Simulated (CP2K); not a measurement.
# Inner-shell spectrum of trifluoromethylethylene, part 2 of 2

Wanted: line positions and strengths at the C K edge of trifluoromethylethylene.

CP2K 2026.2; core excitations of trifluoromethylethylene by linear-response TDDFT with core-valence separation.

So far. Step 2 (Relaxing the start structure): The optimisation converged. Bond lengths (Å): C1–C2 1.333, C2–C3 1.496, C3–F4 1.366, C3–F5 1.370, C3–F6 1.374, C–H 1.089.

## Step 4: GW2X correction, C K edge

Level of this step: core excitations by linear-response TDDFT with core-valence separation, all-electron GAPW, PBEh(45%), GW2X correction of the core level (CP2K).

Changed: GW2X switched on. The orbitals of the earlier run with this functional and basis are copied in, so most of the SCF is skipped.

The input, run.inp:

```
&GLOBAL
  PROJECT mol
  RUN_TYPE ENERGY
  PRINT_LEVEL LOW
  PREFERRED_DIAG_LIBRARY SCALAPACK
&END GLOBAL
&FORCE_EVAL
  &DFT
    BASIS_SET_FILE_NAME EMSL_BASIS_SETS
    POTENTIAL_FILE_NAME POTENTIAL
    AUTO_BASIS RI_XAS MEDIUM
    CHARGE 0
    &MGRID
      CUTOFF 300
      REL_CUTOFF 50
      NGRIDS 5
    &END MGRID
    &QS
      METHOD GAPW
    &END QS
    &POISSON
      PERIODIC NONE
      PSOLVER WAVELET
    &END POISSON
    &SCF
      SCF_GUESS RESTART
      EPS_SCF 1.0E-07
      MAX_SCF 60
    &END SCF
    &XC
      &XC_FUNCTIONAL
        &HYB_GGA_XC_PBEH
          _BETA 0.45
        &END HYB_GGA_XC_PBEH
      &END XC_FUNCTIONAL
      &HF
        FRACTION 0.45
        &MEMORY
          MAX_MEMORY 4800
        &END MEMORY
      &END HF
    &END XC
    &XAS_TDP
      &DONOR_STATES
        DEFINE_EXCITED BY_INDEX
        ATOM_LIST 1 2 3
        STATE_TYPES 1s 1s 1s
        N_SEARCH 6
        LOCALIZE
      &END DONOR_STATES
      TAMM_DANCOFF T
      N_EXCITED 30
      GRID C 150 200
      &KERNEL
        RI_REGION 3
        &XC_FUNCTIONAL
          &HYB_GGA_XC_PBEH
            _BETA 0.45
          &END HYB_GGA_XC_PBEH
        &END XC_FUNCTIONAL
        &EXACT_EXCHANGE
          FRACTION 0.45
        &END EXACT_EXCHANGE
      &END KERNEL
      &GW2X
      &END GW2X
    &END XAS_TDP
    &LOCALIZE
    &END LOCALIZE
  &END DFT
  &SUBSYS
    &CELL
      ABC 13 13 13
      PERIODIC NONE
    &END CELL
    &TOPOLOGY
      &CENTER_COORDINATES
      &END CENTER_COORDINATES
    &END TOPOLOGY
    &COORD
      C    -1.261461    0.251746   -0.620247
      C    -0.226353    0.509585    0.178514
      C     0.948845   -0.400876    0.344875
      F     0.860918   -1.553456   -0.383443
      F     2.108078    0.225260   -0.030544
      F     1.126426   -0.755901    1.660093
      H    -2.082087    0.962574   -0.708699
      H    -1.319039   -0.665207   -1.205644
      H    -0.155327    1.426273    0.765094
    &END COORD
    &KIND C
      BASIS_SET aug-cc-pVDZ
      POTENTIAL ALL
    &END KIND
    &KIND F
      BASIS_SET aug-cc-pVDZ
      POTENTIAL ALL
    &END KIND
    &KIND H
      BASIS_SET aug-cc-pVDZ
      POTENTIAL ALL
    &END KIND
  &END SUBSYS
&END FORCE_EVAL
```

Run with:

```
> OMP_NUM_THREADS=2 cp2k.psmp -i run.inp -o run.out
```

Numbers of over 12 decimals in the logs are rounded to 6 here.

What it wrote:

```text
 [... SCF ...]
 Total energy:                                              -415.282017
 [...]
  # Start of calculations for donor state of type 1s for atom   2 of kind C
    The following localized MO(s) have been associated with the donor state(s)
    based on the overlap with the components of a minimal STO basis:
                                             Spin   MO index     overlap(sum)
                                                1          5          0.98810
    The next best overlap for spin 1 is 0.00000 for MO with index    1
    Mulliken population analysis retricted to the associated MO(s) yields:
                                                  Spin  MO index     charge
                                                     1         5      0.988
    - GW2X correction for donor MO with spin  1 and MO index    5:
                             iteration                convergence (eV)
                                     1                       11.175639
                                     2                        1.731008
                                     3                        0.017476
                                     4                        0.000002
      Final GW2X shift for this donor MO (eV):   6.181807
    Calculations done:
    First singlet XAS excitation energy (eV):                287.320481
    Ionization potentials for XPS (GW2X):                    293.328546
  # Start of calculations for donor state of type 1s for atom   3 of kind C
    The following localized MO(s) have been associated with the donor state(s)
    based on the overlap with the components of a minimal STO basis:
                                             Spin   MO index     overlap(sum)
                                                1          4          0.99422
    The next best overlap for spin 1 is 0.00000 for MO with index    1
    Mulliken population analysis retricted to the associated MO(s) yields:
                                                  Spin  MO index     charge
                                                     1         4      0.994
    - GW2X correction for donor MO with spin  1 and MO index    4:
                             iteration                convergence (eV)
[...]
Final GW2X shift for this donor MO (eV):   6.963991
    Calculations done:
    First singlet XAS excitation energy (eV):                295.827842
    Ionization potentials for XPS (GW2X):                    300.196840
  # Computing the RI 3-center Exchange integrals for batch    2(/   2) of 1 atoms of kind: C
  # Start of calculations for donor state of type 1s for atom   1 of kind C
    The following localized MO(s) have been associated with the donor state(s)
    based on the overlap with the components of a minimal STO basis:
                                             Spin   MO index     overlap(sum)
                                                1          6          0.98915
    The next best overlap for spin 1 is 0.00000 for MO with index    1
    Mulliken population analysis retricted to the associated MO(s) yields:
                                                  Spin  MO index     charge
                                                     1         6      0.989
    - GW2X correction for donor MO with spin  1 and MO index    6:
                             iteration                convergence (eV)
[...]
3                        0.018659
                                     4                        0.000002
      Final GW2X shift for this donor MO (eV):   6.339701
    Calculations done:
    First singlet XAS excitation energy (eV):                287.060505
    Ionization potentials for XPS (GW2X):                    293.342442
  !===========================================================================!
  !     End of TDDFPT driven X-rays absorption spectroscopy calculations      !
  !===========================================================================!
 ENERGY| Total FORCE_EVAL ( QS ) energy [hartree]           -413.686320
```

Run time: 29 s. Hardware: 2 threads of Arm Neoverse V1, shared host; peak memory 1.7 GiB.

The closing ENERGY line (-413.686 Ha) differs from the SCF total energy (-415.282 Ha); it is printed after the GW2X step and isn't used here.

Against PBEh(45%) in aug-cc-pVDZ, the leading lines move by +6.34 eV (C1, to 287.06), +6.18 eV (C2, to 287.32) and +6.97 eV (C3, to 295.83).

| atom | GW2X shift (eV) | core ionisation energy (eV) | leading line (eV) | term value (eV) |
| --- | --- | --- | --- | --- |
| C1 | 6.34 | 293.34 | 287.06 | 6.28 |
| C2 | 6.18 | 293.33 | 287.32 | 6.01 |
| C3 | 6.96 | 300.20 | 295.83 | 4.37 |

## Step 5: Another basis, C K edge

Changed: basis from aug-cc-pVDZ to pc-1.

The input, run.inp:

```
&GLOBAL
  PROJECT mol
  RUN_TYPE ENERGY
  PRINT_LEVEL LOW
  PREFERRED_DIAG_LIBRARY SCALAPACK
&END GLOBAL
&FORCE_EVAL
  &DFT
    BASIS_SET_FILE_NAME EMSL_BASIS_SETS
    POTENTIAL_FILE_NAME POTENTIAL
    AUTO_BASIS RI_XAS MEDIUM
    CHARGE 0
    &MGRID
      CUTOFF 300
      REL_CUTOFF 50
      NGRIDS 5
    &END MGRID
    &QS
      METHOD GAPW
    &END QS
    &POISSON
      PERIODIC NONE
      PSOLVER WAVELET
    &END POISSON
    &SCF
      SCF_GUESS ATOMIC
      EPS_SCF 1.0E-07
      MAX_SCF 60
    &END SCF
    &XC
      &XC_FUNCTIONAL
        &HYB_GGA_XC_PBEH
          _BETA 0.45
        &END HYB_GGA_XC_PBEH
      &END XC_FUNCTIONAL
      &HF
        FRACTION 0.45
        &MEMORY
          MAX_MEMORY 4800
        &END MEMORY
      &END HF
    &END XC
    &XAS_TDP
      &DONOR_STATES
        DEFINE_EXCITED BY_INDEX
        ATOM_LIST 1 2 3
        STATE_TYPES 1s 1s 1s
        N_SEARCH 6
        LOCALIZE
      &END DONOR_STATES
      TAMM_DANCOFF T
      N_EXCITED 30
      GRID C 150 200
      &KERNEL
        RI_REGION 3
        &XC_FUNCTIONAL
          &HYB_GGA_XC_PBEH
            _BETA 0.45
          &END HYB_GGA_XC_PBEH
        &END XC_FUNCTIONAL
        &EXACT_EXCHANGE
          FRACTION 0.45
        &END EXACT_EXCHANGE
      &END KERNEL
    &END XAS_TDP
    &LOCALIZE
    &END LOCALIZE
  &END DFT
  &SUBSYS
    &CELL
      ABC 13 13 13
      PERIODIC NONE
    &END CELL
    &TOPOLOGY
      &CENTER_COORDINATES
      &END CENTER_COORDINATES
    &END TOPOLOGY
    &COORD
      C    -1.261461    0.251746   -0.620247
      C    -0.226353    0.509585    0.178514
      C     0.948845   -0.400876    0.344875
      F     0.860918   -1.553456   -0.383443
      F     2.108078    0.225260   -0.030544
      F     1.126426   -0.755901    1.660093
      H    -2.082087    0.962574   -0.708699
      H    -1.319039   -0.665207   -1.205644
      H    -0.155327    1.426273    0.765094
    &END COORD
    &KIND C
      BASIS_SET pc-1
      POTENTIAL ALL
    &END KIND
    &KIND F
      BASIS_SET pc-1
      POTENTIAL ALL
    &END KIND
    &KIND H
      BASIS_SET pc-1
      POTENTIAL ALL
    &END KIND
  &END SUBSYS
&END FORCE_EVAL
```

What it wrote:

```text
 [... SCF ...]
 Total energy:                                              -415.134038
 [...]
  # Start of calculations for donor state of type 1s for atom   2 of kind C
    The following localized MO(s) have been associated with the donor state(s)
    based on the overlap with the components of a minimal STO basis:
                                             Spin   MO index     overlap(sum)
                                                1          5          0.99806
[...]
Mulliken population analysis retricted to the associated MO(s) yields:
                                                  Spin  MO index     charge
                                                     1         6      0.999
    Calculations done:
    First singlet XAS excitation energy (eV):                280.373265
  !===========================================================================!
  !     End of TDDFPT driven X-rays absorption spectroscopy calculations      !
  !===========================================================================!
 ENERGY| Total FORCE_EVAL ( QS ) energy [hartree]           -415.134038
```

The job ended after 40 s (2 threads; peak memory 1.2 GiB).

Against PBEh(45%) in aug-cc-pVDZ, the leading lines move by -0.35 eV (C1, to 280.37), -0.39 eV (C2, to 280.75) and -0.26 eV (C3, to 288.60); the strength of C1's goes from 0.0552 to 0.0587. The next line of C1 over the strength cut lies 4.81 eV higher, against 4.04.

| atom | energy (eV) | states | strength, one atom |
| --- | --- | --- | --- |
| C1 (bonded to C and 2 H) | 280.37 | 1 | 0.0587 |
|  | 285.18 | 1 | 0.0179 |
|  | 285.72 | 1 | 0.0252 |
|  | 287.55 | 1 | 0.0080 |
| C2 (bonded to 2 C and H) | 280.75 | 1 | 0.0514 |
|  | 285.07 | 1 | 0.0229 |
|  | 286.73 | 1 | 0.0104 |
|  | 287.54 | 1 | 0.0066 |
| C3 (bonded to C and 3 F) | 288.60 | 1 | 0.0445 |
|  | 289.78 | 1 | 0.0955 |
|  | 291.81 | 1 | 0.0682 |
|  | 292.06 | 1 | 0.0713 |

## Step 6: Full TDDFT, C K edge

Changed: the Tamm–Dancoff approximation dropped. The orbitals of the earlier run with this functional and basis are copied in, so most of the SCF is skipped.

The input, run.inp:

```
&GLOBAL
  PROJECT mol
  RUN_TYPE ENERGY
  PRINT_LEVEL LOW
  PREFERRED_DIAG_LIBRARY SCALAPACK
&END GLOBAL
&FORCE_EVAL
  &DFT
    BASIS_SET_FILE_NAME EMSL_BASIS_SETS
    POTENTIAL_FILE_NAME POTENTIAL
    AUTO_BASIS RI_XAS MEDIUM
    CHARGE 0
    &MGRID
      CUTOFF 300
      REL_CUTOFF 50
      NGRIDS 5
    &END MGRID
    &QS
      METHOD GAPW
    &END QS
    &POISSON
      PERIODIC NONE
      PSOLVER WAVELET
    &END POISSON
    &SCF
      SCF_GUESS RESTART
      EPS_SCF 1.0E-07
      MAX_SCF 60
    &END SCF
    &XC
      &XC_FUNCTIONAL
        &HYB_GGA_XC_PBEH
          _BETA 0.45
        &END HYB_GGA_XC_PBEH
      &END XC_FUNCTIONAL
      &HF
        FRACTION 0.45
        &MEMORY
          MAX_MEMORY 4800
        &END MEMORY
      &END HF
    &END XC
    &XAS_TDP
      &DONOR_STATES
        DEFINE_EXCITED BY_INDEX
        ATOM_LIST 1 2 3
        STATE_TYPES 1s 1s 1s
        N_SEARCH 6
        LOCALIZE
      &END DONOR_STATES
      TAMM_DANCOFF F
      N_EXCITED 30
      GRID C 150 200
      &KERNEL
        RI_REGION 3
        &XC_FUNCTIONAL
          &HYB_GGA_XC_PBEH
            _BETA 0.45
          &END HYB_GGA_XC_PBEH
        &END XC_FUNCTIONAL
        &EXACT_EXCHANGE
          FRACTION 0.45
        &END EXACT_EXCHANGE
      &END KERNEL
    &END XAS_TDP
    &LOCALIZE
    &END LOCALIZE
  &END DFT
  &SUBSYS
    &CELL
      ABC 13 13 13
      PERIODIC NONE
    &END CELL
    &TOPOLOGY
      &CENTER_COORDINATES
      &END CENTER_COORDINATES
    &END TOPOLOGY
    &COORD
      C    -1.261461    0.251746   -0.620247
      C    -0.226353    0.509585    0.178514
      C     0.948845   -0.400876    0.344875
      F     0.860918   -1.553456   -0.383443
      F     2.108078    0.225260   -0.030544
      F     1.126426   -0.755901    1.660093
      H    -2.082087    0.962574   -0.708699
      H    -1.319039   -0.665207   -1.205644
      H    -0.155327    1.426273    0.765094
    &END COORD
    &KIND C
      BASIS_SET aug-cc-pVDZ
      POTENTIAL ALL
    &END KIND
    &KIND F
      BASIS_SET aug-cc-pVDZ
      POTENTIAL ALL
    &END KIND
    &KIND H
      BASIS_SET aug-cc-pVDZ
      POTENTIAL ALL
    &END KIND
  &END SUBSYS
&END FORCE_EVAL
```

What it wrote:

```text
 [... SCF ...]
 Total energy:                                              -415.282017
 [...]
  # Start of calculations for donor state of type 1s for atom   2 of kind C
    The following localized MO(s) have been associated with the donor state(s)
    based on the overlap with the components of a minimal STO basis:
                                             Spin   MO index     overlap(sum)
                                                1          5          0.98810
[...]
Mulliken population analysis retricted to the associated MO(s) yields:
                                                  Spin  MO index     charge
                                                     1         6      0.989
    Calculations done:
    First singlet XAS excitation energy (eV):                280.719874
  !===========================================================================!
  !     End of TDDFPT driven X-rays absorption spectroscopy calculations      !
  !===========================================================================!
 ENERGY| Total FORCE_EVAL ( QS ) energy [hartree]           -415.282017
```

Wall time 26 s (2 threads); peak memory 1.6 GiB.

Against PBEh(45%) in aug-cc-pVDZ, the leading lines stay where they were.

## Step 7: The C K edge level by level

| level | exact exchange (%) | C1 (eV) | C2 (eV) | C3 (eV) |
| --- | --- | --- | --- | --- |
| PBEh(45%) | 45 | 280.72 | 281.14 | 288.86 |
| PBEh(45%) + GW2X | 45 | 287.06 | 287.32 | 295.83 |

Leading lines.

## Step 8: Outcome

```yaml
c_1s_ionisation_energy_pbeh_45_gw2x: C1 293.34, C2 293.33 and C3 300.20 eV
c_k_edge_leading_lines_pbeh_45_gw2x: C1 287.06 eV, C2 287.32 eV and C3 295.83 eV
```

What this shows: At PBEh(45%) + GW2X the leading lines run from C1 (bonded to C and 2 H) to C3 (bonded to C and 3 F) over 8.77 eV. Not shown: BHandHLYP at the C K edge, which gave a spurious low root or one that runs against the share of exact exchange. Lines are vertical, at one geometry, with no vibrational structure. GW2X ionisation energies and lines can be off by 1 to 2 eV either way, and a good line position may hide errors that cancel. These values hold no scalar relativity, about 0.1 eV for C 1s. Rydberg lines, and the discretised continuum above threshold, depend on the basis and the box.

[Banner, clock and machine lines of the logs are left out without a mark of their own.]

[Logs are printed without paths, hosts, clocks, repeated set-up lines and the standing remarks that a program may print on its own settings, such as how far it seeks lower states.]

[Hosts, paths, dates, database ids (printed as entryN), source tags and the programs' standing remarks are cut or masked in the printed files.]
